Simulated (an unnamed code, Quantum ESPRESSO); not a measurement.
# Band offsets of the GaAs/ZnSe(110) superlattice, 5 + 5 layers, a = 5.63 Å, part 3 of 7

Wanted: the band alignment of the GaAs/ZnSe(110) superlattice, 5 + 5 layers, a = 5.63 Å.

Quantum ESPRESSO 7.5; plane-wave DFT, LDA, GBRV ultrasoft pseudopotentials; cross-check by the unnamed code with PAW datasets.

So far. Step 3 (SCF with pw.x of bulk GaAs): The run needed 9 iterations to bring the estimated error under 1e-07 Ry.

## Step 7: Ground state of bulk ZnSe

System of this step: ZnSe, zinc blende at a = 5.63 Å. It takes space group F-43m (No. 216, cubic). Conventional cell: a = 5.630 Å, b = 5.630 Å, c = 5.630 Å, α = 90.00°, β = 90.00°, γ = 90.00°. Nearest to Zn lie 4 Se at 2.44 Å. Se has 4 Zn at 2.44 Å nearest. Farther neighbours and most contacts between anions are not listed.

b.in reads:

```
&control
  prefix = 'b'
  outdir = './out'
  pseudo_dir = './pseudo'
  calculation = 'scf'
  tprnfor = .true.
/
&system
  ibrav = 0
  nat = 4
  ntyp = 2
  ecutwfc = 40
  ecutrho = 200
  occupations = 'smearing'
  smearing = 'fd'
  degauss = 0.002
/
&electrons
  conv_thr = 1e-07
  mixing_beta = 0.5
  electron_maxstep = 120
/
ATOMIC_SPECIES
  Zn  65.3800  zn_lda_v1.uspp.F.UPF
  Se  78.9710  se_lda_v1.uspp.F.UPF
CELL_PARAMETERS angstrom
  5.63000000000000 0.00000000000000 0.00000000000000
  0.00000000000000 3.98101117808026 0.00000000000000
  0.00000000000000 0.00000000000000 3.98101117808026
ATOMIC_POSITIONS crystal
  Zn  0.000000000000 0.000000000000 0.000000000000
  Se  0.250000000000 0.500000000000 0.000000000000
  Zn  0.500000000000 0.500000000000 0.500000000000
  Se  0.750000000000 0.000000000000 0.500000000000
K_POINTS automatic
  6 8 8 0 0 0
```

Command:

```sh
$ OMP_NUM_THREADS=1 mpirun -n 4 pw.x -nk 4 -in b.in > b.out
```

The log of the run:

```text
[banner, memory and clock lines left out]
Program PWSCF v.7.5 starts

          URL

     Found identity + ( -0.5000 -0.5000 -0.5000) symmetry
     This is a supercell, fractional translations are disabled
     Message from routine setup:
     using ibrav=0 with symmetry is DISCOURAGED, use correct ibrav instead

     G-vector sticks info

     bravais-lattice index     =            0
     lattice parameter (alat)  =      10.6392  a.u.
     unit-cell volume          =     602.1321 (a.u.)^3
     number of atoms/cell      =            4
     number of atomic types    =            2
     number of electrons       =        52.00
     number of Kohn-Sham states=           31
     kinetic-energy cutoff     =      40.0000  Ry
     charge density cutoff     =     200.0000  Ry
     scf convergence threshold =      1.0E-07
     mixing beta               =       0.5000
     number of iterations used =            8  plain     mixing
     Exchange-correlation= SLA  PZ   NOGX NOGC
                           (   1   1   0   0   0   0   0)

     celldm(1)=  10.639158  celldm(2)=   0.000000  celldm(3)=   0.000000
     celldm(4)=   0.000000  celldm(5)=   0.000000  celldm(6)=   0.000000

     crystal axes: (cart. coord. in units of alat)
               a(1) = (   1.000000   0.000000   0.000000 )
               a(2) = (   0.000000   0.707107   0.000000 )
               a(3) = (   0.000000   0.000000   0.707107 )

     reciprocal axes: (cart. coord. in units 2 pi/alat)
               b(1) = (  1.000000  0.000000  0.000000 )
               b(2) = (  0.000000  1.414214  0.000000 )
               b(3) = (  0.000000  0.000000  1.414214 )

     PseudoPot. # 1 for Zn read from file:
     ./pseudo/zn_lda_v1.uspp.F.UPF
     Pseudo is Ultrasoft, Zval = 20.0
     Generated by new atomic code, or converted to UPF format
     Using radial grid of  943 points,  6 beta functions with:
                l(1) =   0
                l(2) =   0
                l(3) =   1
                l(4) =   1
                l(5) =   2
                l(6) =   2
     Q(r) pseudized with  8 coefficients,  rinner =    1.100   1.100   1.100
                                                       1.100   1.100

     PseudoPot. # 2 for Se read from file:
     ./pseudo/se_lda_v1.uspp.F.UPF
     Pseudo is Ultrasoft + core correction, Zval =  6.0
     Generated by new atomic code, or converted to UPF format
     Using radial grid of  877 points,  6 beta functions with:
                l(1) =   0
                l(2) =   0
                l(3) =   1
                l(4) =   1
                l(5) =   2
                l(6) =   2
     Q(r) pseudized with  8 coefficients,  rinner =    1.300   1.300   1.300
                                                       1.300   1.300

     atomic species   valence    mass     pseudopotential
     Zn               20.00    65.38000     Zn( 1.00)
     Se                6.00    78.97100     Se( 1.00)

      8 Sym. Ops. (no inversion) found

   Cartesian axes

     site n.     atom                  positions (alat units)
         1        Zn     tau(   1) = (   0.0000000   0.0000000   0.0000000  )
         2        Se     tau(   2) = (   0.2500000   0.3535534   0.0000000  )
         3        Zn     tau(   3) = (   0.5000000   0.3535534   0.3535534  )
         4        Se     tau(   4) = (   0.7500000   0.0000000   0.3535534  )

     number of k points=    60  Fermi-Dirac smearing, width (Ry)=  0.0020
                       cart. coord. in units 2pi/alat
        k(    1) = (   0.0000000   0.0000000   0.0000000), wk =   0.0052083
        k(    2) = (   0.0000000   0.0000000   0.1767767), wk =   0.0208333
        k(    3) = (   0.0000000   0.0000000   0.3535534), wk =   0.0208333
        k(    4) = (   0.0000000   0.0000000   0.5303301), wk =   0.0208333
        k(    5) = (   0.0000000   0.0000000  -0.7071068), wk =   0.0104167
        k(    6) = (   0.0000000   0.1767767   0.1767767), wk =   0.0208333
        k(    7) = (   0.0000000   0.1767767   0.3535534), wk =   0.0416667
        k(    8) = (   0.0000000   0.1767767   0.5303301), wk =   0.0416667
        k(    9) = (   0.0000000   0.1767767  -0.7071068), wk =   0.0208333
        k(   10) = (   0.0000000   0.3535534   0.3535534), wk =   0.0208333
        k(   11) = (   0.0000000   0.3535534   0.5303301), wk =   0.0416667
        k(   12) = (   0.0000000   0.3535534  -0.7071068), wk =   0.0208333
        k(   13) = (   0.0000000   0.5303301   0.5303301), wk =   0.0208333
        k(   14) = (   0.0000000   0.5303301  -0.7071068), wk =   0.0208333
        k(   15) = (   0.0000000  -0.7071068  -0.7071068), wk =   0.0052083
        k(   16) = (   0.1666667   0.0000000   0.0000000), wk =   0.0104167
        k(   17) = (   0.1666667   0.0000000   0.1767767), wk =   0.0416667
        k(   18) = (   0.1666667   0.0000000   0.3535534), wk =   0.0416667
        k(   19) = (   0.1666667   0.0000000   0.5303301), wk =   0.0416667
        k(   20) = (   0.1666667   0.0000000  -0.7071068), wk =   0.0208333
        k(   21) = (   0.1666667   0.1767767   0.1767767), wk =   0.0416667
        k(   22) = (   0.1666667   0.1767767   0.3535534), wk =   0.0833333
        k(   23) = (   0.1666667   0.1767767   0.5303301), wk =   0.0833333
        k(   24) = (   0.1666667   0.1767767  -0.7071068), wk =   0.0416667
        k(   25) = (   0.1666667   0.3535534   0.3535534), wk =   0.0416667
        k(   26) = (   0.1666667   0.3535534   0.5303301), wk =   0.0833333
        k(   27) = (   0.1666667   0.3535534  -0.7071068), wk =   0.0416667
        k(   28) = (   0.1666667   0.5303301   0.5303301), wk =   0.0416667
        k(   29) = (   0.1666667   0.5303301  -0.7071068), wk =   0.0416667
        k(   30) = (   0.1666667  -0.7071068  -0.7071068), wk =   0.0104167
        k(   31) = (   0.3333333   0.0000000   0.0000000), wk =   0.0104167
        k(   32) = (   0.3333333   0.0000000   0.1767767), wk =   0.0416667
        k(   33) = (   0.3333333   0.0000000   0.3535534), wk =   0.0416667
        k(   34) = (   0.3333333   0.0000000   0.5303301), wk =   0.0416667
        k(   35) = (   0.3333333   0.0000000  -0.7071068), wk =   0.0208333
        k(   36) = (   0.3333333   0.1767767   0.1767767), wk =   0.0416667
        k(   37) = (   0.3333333   0.1767767   0.3535534), wk =   0.0833333
        k(   38) = (   0.3333333   0.1767767   0.5303301), wk =   0.0833333
        k(   39) = (   0.3333333   0.1767767  -0.7071068), wk =   0.0416667
        k(   40) = (   0.3333333   0.3535534   0.3535534), wk =   0.0416667
        k(   41) = (   0.3333333   0.3535534   0.5303301), wk =   0.0833333
[...]
4.8117   4.9080  10.0831  10.3877  11.6161  12.3778  12.8422

          k = 0.3333 0.3536-0.7071 (  2558 PWs)   bands (ev):

  -118.2056-118.2056 -72.8373 -72.8373 -72.8372 -72.8372 -72.8372 -72.8372
    -6.1948  -6.1948  -0.3364  -0.3364  -0.2663  -0.2663  -0.1260  -0.1260
    -0.0251  -0.0251   0.1302   0.1302   1.3794   1.3794   3.7486   3.7486
     4.7202   4.7202  10.0444  10.0444  11.9884  11.9884  13.6574

          k = 0.3333 0.5303 0.5303 (  2569 PWs)   bands (ev):

  -118.2056-118.2056 -72.8373 -72.8373 -72.8373 -72.8372 -72.8372 -72.8372
    -6.1834  -6.0871  -0.3329  -0.3325  -0.2617  -0.2276  -0.1584  -0.1076
    -0.0350  -0.0263   0.0800   0.2243   1.4268   1.7444   3.0093   3.5829
     4.3349   4.5086   9.9405  10.8942  11.0570  12.2775  12.9322

          k = 0.3333 0.5303-0.7071 (  2564 PWs)   bands (ev):

  -118.2056-118.2056 -72.8373 -72.8373 -72.8373 -72.8373 -72.8372 -72.8372
    -6.0894  -6.0894  -0.3330  -0.3330  -0.2265  -0.2265  -0.1319  -0.1319
    -0.0298  -0.0298   0.1947   0.1947   1.4696   1.4696   3.3243   3.3243
     4.1676   4.1676  10.2592  10.2592  11.6016  11.6016  13.7801

          k = 0.3333-0.7071-0.7071 (  2560 PWs)   bands (ev):

  -118.2056-118.2056 -72.8373 -72.8373 -72.8373 -72.8373 -72.8372 -72.8372
    -6.0439  -6.0439  -0.3327  -0.3327  -0.2067  -0.2067  -0.1319  -0.1319
    -0.0329  -0.0329   0.2361   0.2361   1.4247   1.4247   3.5564   3.5564
     3.6194   3.6194  10.6012  10.6012  11.0276  11.0276  14.4800

          k =-0.5000 0.0000 0.0000 (  2598 PWs)   bands (ev):

  -118.2056-118.2056 -72.8373 -72.8373 -72.8372 -72.8372 -72.8372 -72.8372
    -6.6514  -6.6514  -0.4456  -0.4456  -0.3143  -0.3143  -0.3143  -0.3143
    -0.0755  -0.0755  -0.0219  -0.0219   3.3069   3.3069   4.9902   4.9902
     4.9902   4.9902  10.0761  10.0761  10.1915  10.1915  14.2753

          k =-0.5000 0.0000 0.1768 (  2584 PWs)   bands (ev):

  -118.2056-118.2056 -72.8373 -72.8373 -72.8372 -72.8372 -72.8372 -72.8372
    -6.6075  -6.6075  -0.4175  -0.4175  -0.3176  -0.3176  -0.3084  -0.3084
    -0.0666  -0.0666  -0.0232  -0.0232   2.9568   2.9568   4.9457   4.9457
     5.0446   5.0446  10.0461  10.0461  10.7890  10.7890  13.3295

          k =-0.5000 0.0000 0.3536 (  2584 PWs)   bands (ev):

  -118.2056-118.2056 -72.8373 -72.8373 -72.8372 -72.8372 -72.8372 -72.8372
    -6.4973  -6.4973  -0.3632  -0.3632  -0.3259  -0.3259  -0.2529  -0.2529
    -0.0452  -0.0452  -0.0258  -0.0258   2.1263   2.1263   5.0383   5.0383
     5.1819   5.1819   9.6071   9.6071  11.9286  11.9286  13.3511

          k =-0.5000 0.0000 0.5303 (  2566 PWs)   bands (ev):

  -118.2056-118.2056 -72.8374 -72.8374 -72.8372 -72.8372 -72.8372 -72.8372
    -6.3801  -6.3801  -0.3431  -0.3431  -0.3346  -0.3346  -0.0831  -0.0831
    -0.0278  -0.0278  -0.0128  -0.0128   1.2923   1.2923   5.2643   5.2643
     5.3291   5.3291   8.9796   8.9796  12.3857  12.3858  12.8141

          k =-0.5000 0.0000-0.7071 (  2520 PWs)   bands (ev):

  -118.2056-118.2056 -72.8374 -72.8374 -72.8372 -72.8372 -72.8372 -72.8372
    -6.3293  -6.3293  -0.3384  -0.3384  -0.3384  -0.3384  -0.0284  -0.0284
    -0.0284  -0.0284   0.1162   0.1162   0.8713   0.8713   5.3934   5.3934
     5.3934   5.3934   8.6795   8.6795  12.5896  12.5896  12.5896

          k =-0.5000 0.1768 0.1768 (  2582 PWs)   bands (ev):

  -118.2056-118.2056 -72.8373 -72.8373 -72.8372 -72.8372 -72.8372 -72.8372
    -6.5643  -6.5643  -0.3896  -0.3896  -0.3238  -0.3238  -0.2971  -0.2971
    -0.0633  -0.0633  -0.0215  -0.0215   2.7784   2.7784   4.4765   4.4765
     5.3285   5.3285  10.3653  10.3653  11.0256  11.0256  12.8885

          k =-0.5000 0.1768 0.3536 (  2586 PWs)   bands (ev):

  -118.2056-118.2056 -72.8373 -72.8373 -72.8372 -72.8372 -72.8372 -72.8372
    -6.4555  -6.4555  -0.3431  -0.3431  -0.3269  -0.3269  -0.2369  -0.2369
    -0.0552  -0.0552  -0.0145  -0.0145   2.1382   2.1382   4.3185   4.3185
     5.4371   5.4371  10.0372  10.0372  12.0541  12.0541  12.9514

          k =-0.5000 0.1768 0.5303 (  2570 PWs)   bands (ev):

  -118.2056-118.2056 -72.8373 -72.8373 -72.8372 -72.8372 -72.8372 -72.8372
    -6.3400  -6.3400  -0.3348  -0.3348  -0.3238  -0.3238  -0.0901  -0.0901
    -0.0436  -0.0436   0.0192   0.0192   1.3657   1.3657   4.5457   4.5457
     5.3705   5.3705   9.5472   9.5472  12.2219  12.2219  12.9751

          k =-0.5000 0.1768-0.7071 (  2556 PWs)   bands (ev):

  -118.2056-118.2056 -72.8374 -72.8374 -72.8372 -72.8372 -72.8372 -72.8372
    -6.2899  -6.2899  -0.3352  -0.3352  -0.3214  -0.3214  -0.0533  -0.0533
    -0.0306  -0.0306   0.1341   0.1341   0.9725   0.9725   4.7664   4.7664
     5.2329   5.2329   9.3542   9.3542  12.1349  12.1350  12.9685

          k =-0.5000 0.3536 0.3536 (  2608 PWs)   bands (ev):

  -118.2056-118.2056 -72.8373 -72.8373 -72.8372 -72.8372 -72.8372 -72.8372
    -6.3505  -6.3505  -0.3280  -0.3280  -0.3073  -0.3073  -0.1733  -0.1733
    -0.0605  -0.0605   0.0036   0.0036   2.0063   2.0063   3.6352   3.6352
     5.3481   5.3481  10.3378  10.3378  12.5524  12.5525  12.9955

          k =-0.5000 0.3536 0.5303 (  2568 PWs)   bands (ev):

  -118.2056-118.2056 -72.8373 -72.8373 -72.8372 -72.8372 -72.8372 -72.8372
    -6.2394  -6.2394  -0.3243  -0.3243  -0.2903  -0.2903  -0.0991  -0.0991
    -0.0453  -0.0453   0.0718   0.0718   1.5256   1.5256   3.6070   3.6070
     5.0158   5.0158  10.3554  10.3554  12.0602  12.0602  13.4290

          k =-0.5000 0.3536-0.7071 (  2544 PWs)   bands (ev):

  -118.2056-118.2056 -72.8373 -72.8373 -72.8372 -72.8372 -72.8372 -72.8372
    -6.1913  -6.1913  -0.3234  -0.3234  -0.2839  -0.2839  -0.0833  -0.0833
    -0.0405  -0.0405   0.1708   0.1708   1.2219   1.2219   3.7752   3.7752
     4.7656   4.7656  10.4363  10.4363  11.6899  11.6899  13.6446

          k =-0.5000 0.5303 0.5303 (  2560 PWs)   bands (ev):

  -118.2056-118.2056 -72.8373 -72.8373 -72.8373 -72.8373 -72.8372 -72.8372
    -6.1332  -6.1332  -0.3139  -0.3139  -0.2597  -0.2597  -0.0929  -0.0929
    -0.0525  -0.0525   0.1618   0.1618   1.5387   1.5387   3.1670   3.1670
     4.4591   4.4591  10.8480  10.8480  12.2086  12.2086  12.9233

          k =-0.5000 0.5303-0.7071 (  2552 PWs)   bands (ev):

  -118.2056-118.2056 -72.8373 -72.8373 -72.8373 -72.8373 -72.8372 -72.8372
    -6.0874  -6.0874  -0.3120  -0.3120  -0.2431  -0.2431  -0.0850  -0.0850
    -0.0634  -0.0634   0.2278   0.2278   1.4280   1.4280   3.2329   3.2329
     4.0970   4.0970  11.2192  11.2192  11.8066  11.8066  13.1622

          k =-0.5000-0.7071-0.7071 (  2512 PWs)   bands (ev):

  -118.2056-118.2056 -72.8373 -72.8373 -72.8373 -72.8373 -72.8373 -72.8373
    -6.0426  -6.0426  -0.3103  -0.3103  -0.2168  -0.2168  -0.0821  -0.0821
    -0.0798  -0.0798   0.2679   0.2679   1.4440   1.4440   3.4126   3.4126
     3.5008   3.5008  11.6463  11.6463  11.8312  11.8312  13.1465

     the Fermi energy is     6.8765 ev

!    total energy              =   -1009.05029349 Ry
     estimated scf accuracy    <          2.0E-10 Ry
     smearing contrib. (-TS)   =      -0.00000000 Ry
     internal energy E=F+TS    =   -1009.05029349 Ry

     The total energy is F=E-TS. E is the sum of the following terms:
     one-electron contribution =    -935.23909735 Ry
     hartree contribution      =     479.88205551 Ry
     xc contribution           =    -141.73123729 Ry
     ewald contribution        =    -411.96201437 Ry

     convergence has been achieved in   9 iterations

     Forces acting on atoms (cartesian axes, Ry/au):

     atom    1 type  1   force =     0.00000000    0.00000000    0.00000000
     atom    2 type  2   force =     0.00000000    0.00000000    0.00000000
     atom    3 type  1   force =     0.00000000    0.00000000    0.00000000
     atom    4 type  2   force =    -0.00000000    0.00000000    0.00000000

     Total force =     0.000000     Total SCF correction =     0.000001
     SCF correction compared to forces is large: reduce conv_thr to get better values

     XML data file, charge density, pseudopotentials, collected wavefunctions

```

Read from the output:

* free energy: -13728.8286 eV
* Fermi energy: 6.877 eV

[end of part 3 of 7]

[Logs are printed without paths, hosts, clocks, repeated set-up lines and the standing remarks that a program may print on its own settings, such as how far it seeks lower states.]

[Hosts, paths, dates, database ids (printed as entryN), source tags and the programs' standing remarks are cut or masked in the printed files.]

[Maps of the electrostatic potential energy from the unnamed code leave out the sawtooth potential of an applied field or a dipole correction, so their vacuum need not be flat; planar profiles and work functions include it.]
